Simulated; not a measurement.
# Ba2C (model cell, started as cuprite): phonon inputs changed, part 2 of 2

Aim: a phonon run on Ba2C (model cell, started as cuprite) at the usual settings, then tests of other inputs against it.

DFT PBEsol, scalar-relativistic, plane waves, PAW.

So far, highest frequency on the path or at a solved wavevector (cm⁻¹): step 3 (response at finite wavevector) 233.

The structure was built from a prototype and need not be the compound's stable phase.

## 4. Test: another q mesh

The change under test: another q mesh. The response couples k to k + q. Against the base run the input also has a cap on SCF iterations.

File input.yaml:

```yaml
crystal:
  lattice:
    - [6.1820686643, 0.0, 0.0]
    - [0.0, 6.1820686643, 0.0]
    - [0.0, 0.0, 6.1820686643]
  atoms:
    - { symbol: C, position: [0.0, 0.0, 0.0] }
    - { symbol: C, position: [0.5, 0.5, 0.5] }
    - { symbol: Ba, position: [0.25, 0.25, 0.25] }
    - { symbol: Ba, position: [0.75, 0.75, 0.25] }
    - { symbol: Ba, position: [0.75, 0.25, 0.75] }
    - { symbol: Ba, position: [0.25, 0.75, 0.75] }
kpoints:
  mp_grid: { grid: [6, 6, 6] }
hamiltonian:
  xc: pbesol
scf:
  occupations: { method: methfessel_paxton, width: 0.2 }
  max_iter: 90
output:
  eigenvalues: true
phonons:
  method: dfpt
  qmesh: [5, 5, 5]
  temperatures: { t_max: 1000, t_step: 50 }
  qpath:
    path:
      - [[0.0, 0.0, 0.0], [0.0, 0.5, 0.0], [0.5, 0.5, 0.0], [0.0, 0.0, 0.0], [0.5, 0.5, 0.5], [0.0, 0.5, 0.0]]
      - [[0.5, 0.5, 0.5], [0.5, 0.5, 0.0]]
    npoints: 10
```

On the command line:

```console
dft run input.yaml --threads 8 --pin off --max-ram 14336MiB --backend cpu --events-out ev --progress --plain --runs-dir out
```

Numbers of over 12 decimals in the logs are rounded to 6 here.

The program printed:

```text
Warning: phonons: the dynamical matrix that this run interpolates holds no multipole term above the dipole-dipole one, and a site of this crystal is no centre of inversion, so its interpolated transverse optical and acoustic branches and sound speeds can stay off near Gamma, and the density of states and the thermodynamics with them. What a run solves at a wave vector of phonons.qpoints, Gamma apart, where the deck admits one, is free of this, and under fd what a larger phonons.supercell samples
Warning: the 6x6x6 k mesh does not hold 124 of the 125 requested q, among them q = (0, 0, 0.2) of phonons.qmesh (the mesh's divisions times q: (0, 0, 1.200000)), which it misses, and the deck smears. If the converged state has partly filled bands (fractional occupations, or a band filled at one k or k + q and empty at another: a metal; a gapped crystal whose smearing reaches a band edge, as Fermi-Dirac does for a gap under about twenty widths; or one whose k mesh leaves the Fermi level beyond a band edge at some k + q) the run will refuse this, after the SCF or at the pair pass of the first q whose k + q partners show such bands. [rest of the remark cut]
Warning: the 6x6x6 k mesh does not hold 124 of the 125 requested q, among them q = (0, 0, 0.2) of phonons.qmesh (the mesh's divisions times q: (0, 0, 1.200000)), which it misses. Where each spin channel of the converged state fills one whole number of bands, its own, at every k and k + q (a gapped crystal under scf.occupations.method: fixed, without spin polarisation, is such a state), the run solves such a q all the [...]
Engine: dft, aarch64-unknown-linux-gnu
Pseudopotentials: kind: paw
Pseudopotential: C, paw, valence charge 4, recommended cutoff 420 eV (normal), C.paw
Pseudopotential: Ba, paw, valence charge 10, recommended cutoff 420 eV (normal), Ba.paw
Functional definition: PBEsol
  exchange = pbesol_x
  correlation = pbesol_c
Crystal: 6 atoms, lattice volume = 236.266 Å³
Basis set: ecut = 420 eV (smoothed over ±3.0 %; plane waves to 437.0 eV, density to 1747.9 eV), 4945 PW (Γ), exchange–correlation on 96×96×96 points (8 copies of the dense FFT grid, shifted against one another)
Bands: 30, of which v1, the nominal top of the filled ones, is band 24 counted from 1 (23 counted from 0)
Symmetry: 48 space group operations
k-points: 68 of 216 (irreducible under 2 space group operations, time reversal used)
Non-local potential: C, projectors of the file, l = 0: 2, l = 1: 2, l = 2: 1
Non-local potential: Ba, projectors of the file, l = 0: 3, l = 1: 2, l = 2: 2, l = 3: 2
PAW form: soft (Blöchl's): semilocal exchange-correlation on the pseudo side does not see the compensation charge
[...]
SCF 1 converged in 10 iterations: F = -23937.959061 eV  dr2 = 1.21e-12
[...]
k-points: 20 of 216
[...]
eigensolver tolerance schedule: the retry pair's looser diagonalisation over-reported the residual by 73123.01 of it (diagonalisation noise at an unbounded share of the residual, at the tolerance the schedule requests for it); recorded, not acted on — ethr = c·dr2/N_el stays at c = 1.0e-1
[...]
SCF 2 converged in 10 iterations: F = -23937.959061 eV  dr2 = 1.06e-14
[...]
phonons: the bands overlap, so this run is a metal and interpolates without the dipole-dipole term. If the crystal is really an insulator or semiconductor, its LO-TO splitting is missing
DFPT response loops at Γ: preconditioner auto → Kerker (q_TF=auto, 2.092 Å⁻¹) (partly filled bands, converged f_vac=0.000); β = 1.00, the filter's whole step (`scf.mixing.beta` (0.50) is not read by the response loops under this deck's `scf.mixing.preconditioner`; to damp them name `kerker` or `kerker_dos`, under which they read `scf.mixing.beta`, and type it under 1.00, their step now; both keys bind the ground state too); Broyden in place of MSR1
Step failed. What follows is not a result of the run: it is the report of the last solve that finished, which converged after 10 SCF iterations.
Free energy (F): -23937.959061 eV
Harris-Foulkes:  -23937.959061 eV  (|F-HF|=0.00e0)
Internal energy: -23937.932070 eV  (E = F + TS)
E sigma→0 (E₀):  -23937.952313 eV
Entropy (-TS):   -0.026991 eV (-4.499 meV/atom)
Fermi energy:    6.397618 eV
--- Per-component energies (eV) ---
  E_band       = -270.628303
  E_kinetic    = 836.480195
  E_local      = -1688.632672  (includes V_loc(G=0)·N_el)
  E_nonlocal   = 290.317061
  E_hartree    = 551.210521
  E_xc         = -756.519884
  E_vxc        = -652.852250  (∫ρ·V_xc dr)
  E_paw        = -20750.507094  (= ΣΔE_a)
  E_vpaw       = -158.361693  (= ΣTr[D̂ρ^β])
  E_aug_tail   = 0.000000  (compensation charges beyond the density's cutoff)
  E_ewald      = -2420.928129
  E_core_change = 0.647934  (= ΣΔE_core)
  E_smearing   = -0.026991  (= −TS)
  E_closure    = 0.000000  (closes the sum)
  Σ components = -23937.959061   (vs F -23937.959061, Δ=0.00e0)
--- Band table (eV; the first three rows and the last of 68) ---
  k-point 0: bands = [... 20 lower, 4.5461, 4.6611, 6.5955, 6.5955, 7.0954, 7.0954, 7.0954, 7.1426, ... 8 higher]
  k-point 1: bands = [... 20 lower, 4.6886, 4.8070, 6.5522, 6.6869, 6.6869, 6.7186, 7.1075, 7.1606, ... 8 higher]
  k-point 2: bands = [... 20 lower, 5.0424, 5.1729, 6.1829, 6.1829, 6.3936, 6.8606, 7.0724, 7.4045, ... 8 higher]
  k-point 67: bands = [... 20 lower, 4.8288, 6.2776, 6.2776, 6.2776, 6.6730, 6.6730, 6.6730, 8.5298, ... 8 higher]
End of that report.
Error: the 6x6x6 k mesh cannot serve 124 of the 125 requested q, among them q = (0, 0, 0.2) of phonons.qmesh (the mesh's divisions times q: (0, 0, 1.200000)), which it misses, and this state has partly filled bands (fractional occupations, or a band filled at one k or k + q and empty at another: a metal; a gapped crystal whose smearing reaches a band edge, as Fermi-Dirac does for a gap under about twenty widths; or one whose k mesh leaves the Fermi level beyond a band edge at some k + q). For such a state the DFPT dynamical matrix is right only where every k + q is again a mesh point; [rest of the remark cut]
```

Run time: 9.9 s. Hardware: 8 threads of Arm Neoverse V2, shared host; peak memory 1.7 GiB.

The run ended with an error after its SCF cycle had converged; no result of it is taken.

The fault put into the input: a q mesh that the k mesh doesn't hold.

## 5. Test: Methfessel-Paxton smearing 0.05 eV

The change under test: Methfessel-Paxton smearing 0.05 eV. Smearing changes how the states near the Fermi level or the gap screen a displacement.

Edit input.yaml of step 4 so:

```diff
@@ -17,4 +17,3 @@
 scf:
-  occupations: { method: methfessel_paxton, width: 0.2 }
-  max_iter: 90
+  occupations: { method: methfessel_paxton, width: 0.05 }
 output:
@@ -23,3 +22,3 @@
   method: dfpt
-  qmesh: [5, 5, 5]
+  qmesh: [2, 2, 2]
   temperatures: { t_max: 1000, t_step: 50 }
```

The program printed:

```text
[...]
Crystal: 6 atoms, lattice volume = 236.266 Å³
Basis set: ecut = 420 eV, 4625 PW (Γ), exchange–correlation on 96×96×96 points (8 copies of the dense FFT grid, shifted against one another)
Bands: 30, of which v1, the nominal top of the filled ones, is band 24 counted from 1 (23 counted from 0)
Symmetry: 48 space group operations
k-points: 20 of 216
[...]
SCF iter   1: F=—  HF=-23937.960084 eV  |F-HF|=—  |Δ(HF+E_count)|=         —  Δρ=5.72e-3  dr2=1.43e-1  ethr=1.77e-3  ⟨swp⟩=9.4  Hψ=3340  notcnv=0
[...]
SCF iter  10: F=-23937.938599 eV  HF=-23937.938599 eV  |F-HF|=1.09e-11  |Δ(HF+E_count)|=  1.09e-11  S|Δr|=    0.00e0  Δρ=1.63e-8  dr2=5.30e-13  ethr=1.00e-12  ⟨swp⟩=8.6  Hψ=3013  notcnv=0
SCF 1 converged in 10 iterations: F = -23937.938599 eV  dr2 = 5.30e-13
[...]
SCF iter   6: F=-23937.938599 eV  HF=-23937.938599 eV  |F-HF|=0.00e0  |Δ(HF+E_count)|=  1.09e-11  S|Δr|=    0.00e0  Δρ=4.36e-8  dr2=5.05e-12  ethr=1.00e-12  ⟨swp⟩=2.5  Hψ=1177  notcnv=0
SCF 2 converged in 6 iterations: F = -23937.938599 eV  dr2 = 5.05e-12
[...]
SCF converged after 10 iterations
[...]
Free energy (F): -23937.938599 eV
[...]
Internal energy: -23937.931601 eV  (E = F + TS)
E sigma→0 (E₀):  -23937.936850 eV
Entropy (-TS):   -0.006999 eV (-1.166 meV/atom)
Fermi energy:    6.406393 eV
[...]
--- Band table (eV; the first three rows and the last of 20) ---
  k-point 0: bands = [... 20 lower, 4.5434, 4.6614, 6.5961, 6.5961, 7.0913, 7.0913, 7.0913, 7.1423, ... 2 higher]
  k-point 1: bands = [... 20 lower, 4.6859, 4.8073, 6.5516, 6.6840, 6.6840, 6.7192, 7.1071, 7.1579, ... 2 higher]
  k-point 2: bands = [... 20 lower, 5.0398, 5.1729, 6.1801, 6.1801, 6.3915, 6.8603, 7.0730, 7.4038, ... 2 higher]
  k-point 19: bands = [... 20 lower, 4.8260, 6.2773, 6.2773, 6.2773, 6.6700, 6.6700, 6.6700, 8.5307, ... 2 higher]
[...]
ASR residual: 1.293e-5 → 0.000e0 eV/Å²; symmetrization residual: 3.846e-7 eV/Å²
  ASR residual per site (eV/Å²): 1.29e-5 1.29e-5 3.57e-6 3.57e-6 3.57e-6 3.57e-6
[...]
--- Phonons (arbitrary-q DFPT): 4 irreducible q on the 2×2×2 mesh ---
[...]
interpolated dispersion: 62 rows × 18 modes
[...]
```

Run time: 1.8 min. Hardware: 8 threads; peak memory 2.6 GiB; 14 min of CPU time.

Numbers from this step:

- sum-rule residual before enforcement: 1.29e-5 eV/Å²
- lowest frequency on the path: -210.5 cm⁻¹
- highest frequency on the path or at a solved wavevector: 233.2 cm⁻¹
- highest optical mode at the zone centre (no LO-TO term): 205.6 cm⁻¹
- lowest optical zone-centre mode: -158.3 cm⁻¹
- lowest mode on the q mesh (acoustic modes at Γ apart): -200.2 cm⁻¹

Frequencies (cm⁻¹) solved at each irreducible wavevector; negative means imaginary. Frequencies by wavevector, by row:

```csv
q in reciprocal lattice units,star,mode 1,mode 2,mode 3,mode 4,mode 16,mode 17,mode 18
0 0 0,1,-158.3,-158.3,-158.3,-112.6,205.6,205.6,205.6
0 0 -0.5,3,-200.2,-200.2,-187.4,-187.4,102.3,233.2,233.2
0 -0.5 -0.5,3,-165.3,-165.3,-140.9,-140.9,105.2,195.3,195.3
-0.5 -0.5 -0.5,1,-135.7,-135.7,-135.7,-115.7,159.5,159.5,159.5
```

Patterns of degenerate modes are one choice out of their space. Modes at Γ, with each element's share of the kinetic energy (negative means imaginary):

```csv
mode,frequency (cm⁻¹),symmetry,C %,Ba %
1,-158.3,T2g,100,0
2,-158.3,T2g,100,0
3,-158.3,T2g,100,0
4,-112.6,T1u,33,67
5,-112.6,T1u,33,67
6,-112.6,T1u,33,67
7,0.0,acoustic,4,96
8,0.0,acoustic,4,96
9,0.0,acoustic,4,96
10,25.2,T2u,0,100
11,25.2,T2u,0,100
12,25.2,T2u,0,100
13,38.5,Eu,0,100
14,38.5,Eu,0,100
15,110.7,A2u,0,100
16,205.6,T1u,63,37
17,205.6,T1u,63,37
18,205.6,T1u,63,37
```

Displacements in mode 2 (-158.3 cm⁻¹), the largest set to 1:
```
C1  -0.23  0.21 -1.00
C2   0.23 -0.21  1.00
Ba3  0.00  0.00  0.00
Ba4  0.00  0.00  0.00
Ba5  0.00  0.00  0.00
Ba6  0.00  0.00  0.00
```

Displacements in mode 15 (110.7 cm⁻¹), the largest set to 1:
```
C1   0.00  0.00  0.00
C2   0.00  0.00  0.00
Ba3  1.00  1.00  1.00
Ba4 -1.00 -1.00  1.00
Ba5 -1.00  1.00 -1.00
Ba6  1.00 -1.00 -1.00
```

With Methfessel-Paxton smearing 0.05 eV the modes on the same q mesh, paired by rank, move by up to 112.6 cm⁻¹.

## 6. What came out

```
highest optical mode at the zone centre (no LO-TO term), base                               : 203 cm⁻¹
lowest optical zone-centre mode, base                                                       : -114 cm⁻¹
highest optical mode at the zone centre (no LO-TO term), Methfessel-Paxton smearing 0.05 eV : 206 cm⁻¹
lowest optical zone-centre mode, Methfessel-Paxton smearing 0.05 eV                         : -158 cm⁻¹
```

With another q mesh the run ended with an error: a q mesh that the k mesh doesn't hold. With Methfessel-Paxton smearing 0.05 eV the modes on the same q mesh, paired by rank, move by up to 112.6 cm⁻¹. The base run itself has imaginary modes: it ran to its end, but the structure is not a minimum. With no gap, or one that is small against the smearing, the frequencies hang on the k mesh and the smearing, most of all near Kohn anomalies. Spin-orbit coupling is left out, which can matter for the heavy elements here. The starting cell was built on a prototype and not taken from a measurement, so the phase need not exist. These are harmonic frequencies at zero temperature: anharmonic shifts, linewidths and thermal expansion are left out.

[Logs are printed without paths, hosts, clocks, repeated set-up lines and the standing remarks that a program may print on its own settings, such as how far it seeks lower states.]

[Hosts, paths, dates, database ids (printed as entryN), source tags and the programs' standing remarks are cut or masked in the printed files.]
